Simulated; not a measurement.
Computed results, one entry a study.

### Generalised stacking fault on (111) (shuffle set) of a GaAs-GaSb solid solution (48 atoms): cost and accuracy of settings

The cell holds 48 atoms: 24 Ga, 10 Sb and 14 As. Cell: a = 8.267 Å, b = 7.159 Å, c = 20.322 Å, α = 90.0°, β = 85.1°, γ = 90.0°. It derives from GaAs and GaSb. zinc-blende GaAs (a = 5.8453 A), cell with z along [111], 2 x 1 x 2 periods; the third cell vector is tilted by 0.417 of 1/2[1-10] and lengthened by 0 A, so the cell holds one fault (shuffle set); displaced by a Gaussian of 0.01 A; 10 of 24 As sites given to Sb at random (lattice constant by Vegard's rule between GaAs and GaSb). The structure's axis is c.

```
method                      : Kohn-Sham DFT, PBE, PAW (set soft_2), plane waves (and 3 further levels or steps)
program                     : unnamed code
settings of one run         : cutoff 420 eV, 2×2×1 k-mesh, Fermi-Dirac occupations, smearing width 0.025 eV, threads 4, repeats 1×1×1
cost                        : 7 runs, 15 min in all on 4 threads of Arm Neoverse V2, shared host (the runs of this entry)
notes                       : The program’s warnings: slots ram shed. The geometry was built by rule, was displaced at random and isn’t relaxed at this level: its force components are 0.55 eV/Å r.m.s. The host structure and its lattice constant were typed by rule, without a check against the phase diagram. The levels lack spin–orbit coupling, which is large for the heavy elements here.
free energy per atom        : -4658.9237 eV/atom
density                     : 5.46 g/cm³
pressure                    : 3.435 GPa
r.m.s. force component      : 0.5541 eV/Å
wall time of the 7 DFT runs : 15 min
```

Tightening the reference moves its forces by 0.016 % with a cutoff of 600 eV, within the tolerance. No finished run tests a denser k-mesh on its own, so convergence there is open, and in a cell without a clear gap sampling can be the largest error. Of the other numerical variants, support functions medium (0.079 %) stays within 1 % of the reference; cutoff 200 eV (15 %) and Γ point alone (28 %) lie over 1 %. Among the changes of functional, dispersion, potentials or spin set against this reference, functional r2SCAN (500 eV) moves the forces most, by 50 meV/Å r.m.s. (9.1 %).

[Logs are printed without paths, hosts, clocks, repeated set-up lines and the standing remarks that a program may print on its own settings, such as how far it seeks lower states.]

[Hosts, paths, dates, database ids (printed as entryN), source tags and the programs' standing remarks are cut or masked in the printed files.]
